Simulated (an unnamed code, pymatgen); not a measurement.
# Powder patterns of Mg₂V₂Bi with pymatgen

Wanted: positions, intensities and indices of the lines of Mg2V2Bi. A made-up structure: cell and coordinates come from a PBEsol relaxation of a made-up starting structure.

Library: pymatgen 2026.9.24; kinematic powder X-ray diffraction, neutral independent atoms without anomalous dispersion, Lorentz-polarisation factor of an unpolarised beam without monochromator. For the neutron runs: kinematic powder neutron diffraction, constant wavelength, bound coherent scattering lengths of natural elements, Lorentz factor 1/(sin² θ cos θ), nuclear scattering alone.

## Run 1: X-rays of λ = 0.1173 Å

sample.cif:

```cif
data_sample
_cell_length_a 4.13838
_cell_length_b 4.13838
_cell_length_c 12.13754
_cell_angle_alpha 90.0000
_cell_angle_beta 90.0000
_cell_angle_gamma 90.0000
_space_group_name_H-M_alt 'I4/mmm'
_space_group_IT_number 139
loop_
_space_group_symop_operation_xyz
  'x,y,z'
  '-x,-y,-z'
  '-y,x,z'
  'y,-x,-z'
  '-x,-y,z'
  'x,y,-z'
  'y,-x,z'
  '-y,x,-z'
  'x,-y,-z'
  '-x,y,z'
  '-y,-x,-z'
  'y,x,z'
  '-x,y,-z'
  'x,-y,z'
  'y,x,-z'
  '-y,-x,z'
  'x+1/2,y+1/2,z+1/2'
  '-x+1/2,-y+1/2,-z+1/2'
  '-y+1/2,x+1/2,z+1/2'
  'y+1/2,-x+1/2,-z+1/2'
  '-x+1/2,-y+1/2,z+1/2'
  'x+1/2,y+1/2,-z+1/2'
  'y+1/2,-x+1/2,z+1/2'
  '-y+1/2,x+1/2,-z+1/2'
  'x+1/2,-y+1/2,-z+1/2'
  '-x+1/2,y+1/2,z+1/2'
  '-y+1/2,-x+1/2,-z+1/2'
  'y+1/2,x+1/2,z+1/2'
  '-x+1/2,y+1/2,-z+1/2'
  'x+1/2,-y+1/2,z+1/2'
  'y+1/2,x+1/2,-z+1/2'
  '-y+1/2,-x+1/2,z+1/2'
loop_
_atom_site_label
_atom_site_type_symbol
_atom_site_fract_x
_atom_site_fract_y
_atom_site_fract_z
_atom_site_occupancy
  Bi1 Bi 0.000000 0.000000 0.000000 1
  V1 V 0.500000 0.500000 0.07155 1
  Mg1 Mg 0.500000 0.000000 0.250000 1
```

File run.py:

```python
from pymatgen.analysis.diffraction.xrd import XRDCalculator
from pymatgen.core import Structure

s = Structure.from_file("sample.cif")
print(s.composition.formula, "|", len(s), "sites | density %.3f g/cm^3" % s.density)
calc = XRDCalculator(wavelength=0.1173, debye_waller_factors={"Bi": 0.21, "V": 0.35, "Mg": 0.45})
pat = calc.get_pattern(s, two_theta_range=(0, 5))
from math import pi
print("  2theta        Q        d        I  hkl")
for tt, d, i, hkls in zip(pat.x, pat.d_hkls, pat.y, pat.hkls):
    if i >= 2:
        print(f"{tt:8.3f} {2 * pi / d:8.4f} {d:8.4f} {i:8.2f}  " + " ".join("(" + " ".join(map(str, h["hkl"])) + ")x%d" % h["multiplicity"] for h in hkls))
```

```console
$ python run.py
```

```text
Mg4 V4 Bi2 | 10 sites | density 5.743 g/cm^3
  2theta        Q        d        I  hkl
   1.107   1.0353   6.0688    78.62  (0 0 2)x2
   1.716   1.6041   3.9170    31.21  (1 0 1)x8
   2.215   2.0707   3.0344    19.05  (0 0 4)x2
   2.297   2.1472   2.9263    41.44  (1 1 0)x4
   2.323   2.1719   2.8930    41.55  (1 0 3)x8
   2.550   2.3837   2.6359   100.00  (1 1 2)x8
   3.191   2.9829   2.1064    10.05  (1 1 4)x8
   3.210   3.0008   2.0939    38.71  (1 0 5)x8
   3.248   3.0365   2.0692    32.70  (2 0 0)x4
   3.432   3.2082   1.9585    21.30  (2 0 2)x8
   3.674   3.4342   1.8296    11.33  (2 1 1)x16
   3.932   3.6754   1.7095    17.25  (2 0 4)x8
   3.994   3.7333   1.6830    20.91  (2 1 3)x16
   4.040   3.7759   1.6640     8.64  (1 1 6)x8
   4.203   3.9289   1.5992    23.05  (1 0 7)x8
   4.568   4.2691   1.4718    28.28  (2 1 5)x16
   4.595   4.2943   1.4631    11.84  (2 2 0)x4
   4.726   4.4174   1.4224     8.58  (2 2 2)x8
   4.905   4.5841   1.3706     2.75  (3 0 1)x8
```

It took 1.2 s on 4 threads of Intel(R) Xeon(R) 6975P-C (Granite Rapids), on a shared host, peak memory 0.17 GiB.

19 lines are printed; the strongest is 112 at 2.55° (d = 2.636 Å).

## Run 2: neutrons of λ = 2.52 Å

run.py:

```python
from pymatgen.analysis.diffraction.neutron import NDCalculator
from pymatgen.io.cif import CifParser

s = CifParser("sample.cif", occupancy_tolerance=1.01).parse_structures(primitive=False)[0]
print(s.composition.formula, "|", len(s), "sites | density %.3f g/cm^3" % s.density)
calc = NDCalculator(wavelength=2.52)
pat = calc.get_pattern(s, two_theta_range=(5, 90))
print("two_theta,d_spacing,intensity,reflections")
for tt, d, i, hkls in zip(pat.x, pat.d_hkls, pat.y, pat.hkls):
    if i < 1:
        continue
    print(f"{tt:.3f},{d:.4f},{i:.2f}," + " ".join("(" + " ".join(map(str, h["hkl"])) + ")x%d" % h["multiplicity"] for h in hkls))
```

```console
$ python run.py
```

```text
Mg4 V4 Bi2 | 10 sites | density 5.743 g/cm^3
two_theta,d_spacing,intensity,reflections
23.966,6.0688,2.44,(0 0 2)x2
37.529,3.9170,49.25,(1 0 1)x8
49.069,3.0344,34.23,(0 0 4)x2
51.009,2.9263,1.51,(1 1 0)x4
51.638,2.8930,25.16,(1 0 3)x8
57.113,2.6359,100.00,(1 1 2)x8
73.992,2.0939,12.72,(1 0 5)x8
75.025,2.0692,33.08,(2 0 0)x4
80.085,1.9585,1.30,(2 0 2)x8
87.051,1.8296,28.06,(2 1 1)x16
```

Time and hardware: 1 s on 4 threads of Intel(R) Xeon(R) 6975P-C (Granite Rapids) (shared host), peak memory 0.17 GiB.

10 lines are printed; the strongest is 112 at 57.11° (d = 2.636 Å).

## Run 3: Cu Kα (mean) X-rays, λ = 1.54184 Å

Contents of run.py:

```python
from pymatgen.analysis.diffraction.xrd import XRDCalculator
from pymatgen.core import Structure

s = Structure.from_file("sample.cif")
print(s.composition.formula, "|", len(s), "sites | density %.3f g/cm^3" % s.density)
calc = XRDCalculator(wavelength="CuKa")
pat = calc.get_pattern(s, two_theta_range=(10, 100))
print("2theta      d       I   hkl x multiplicity")
for tt, d, i, hkls in zip(pat.x, pat.d_hkls, pat.y, pat.hkls):
    if i >= 2:
        print("%7.3f %7.4f %7.2f  " % (tt, d, i) + " ".join("(" + " ".join(map(str, h["hkl"])) + ")x%d" % h["multiplicity"] for h in hkls))
```

```console
$ python run.py
```

```text
Mg4 V4 Bi2 | 10 sites | density 5.743 g/cm^3
2theta      d       I   hkl x multiplicity
 14.596  6.0688   85.47  (0 0 2)x2
 22.702  3.9170   32.83  (1 0 1)x8
 29.436  3.0344   19.51  (0 0 4)x2
 30.549  2.9263   42.09  (1 1 0)x4
 30.909  2.8930   42.06  (1 0 3)x8
 34.012  2.6359  100.00  (1 1 2)x8
 42.938  2.1064    9.32  (1 1 4)x8
 43.207  2.0939   36.43  (1 0 5)x8
 43.749  2.0692   30.81  (2 0 0)x4
 46.361  1.9585   19.50  (2 0 2)x8
 49.841  1.8296   10.01  (2 1 1)x16
 53.609  1.7095   15.16  (2 0 4)x8
 54.524  1.6830   18.11  (2 1 3)x16
 55.199  1.6640    7.47  (1 1 6)x8
 57.640  1.5992   19.78  (1 0 7)x8
 63.175  1.4718   23.51  (2 1 5)x16
 63.592  1.4631    9.91  (2 2 0)x4
 65.639  1.4224    6.98  (2 2 2)x8
 68.451  1.3706    2.17  (3 0 1)x8
 71.599  1.3179    6.54  (2 2 4)x8
 72.184  1.3087    7.12  (3 1 0)x8
 72.378  1.3057    4.07  (3 0 3)x8
 73.915  1.2822    7.44  (1 0 9)x8
 74.117  1.2793   20.59  (3 1 2)x16
 75.071  1.2654   18.12  (2 1 7)x16
 78.112  1.2235    2.94  (2 0 8)x8
 79.813  1.2017    3.63  (3 1 4)x16
 80.000  1.1993    6.10  (3 0 5)x8
 84.855  1.1427    2.73  (3 2 1)x16
 86.884  1.1211    4.13  (1 1 10)x8
 88.560  1.1042    5.21  (3 2 3)x16
 89.112  1.0988    4.49  (3 1 6)x16
[... 7 lines left out ...]
```

Run time: 0.94 s on 4 threads of Intel(R) Xeon(R) 6975P-C (Granite Rapids), on a shared host, peak memory 0.18 GiB.

39 lines are printed; the strongest is 112 at 34.01° (d = 2.636 Å).

**Reading.** The cell of run 1 is tetragonal, I4/mmm. All indices obey h+k+l=2n, so the lattice is body-centred (I). The space group sets no further condition on zones or rows. Absences alone leave I4, I-4, I4/m, I422, I4mm, I-4m2, I-42m and I4/mmm; intensities must choose among them.

[Logs are printed without paths, hosts, clocks, repeated set-up lines and the standing remarks that a program may print on its own settings, such as how far it seeks lower states.]

[A formula made up here can match a known compound.]
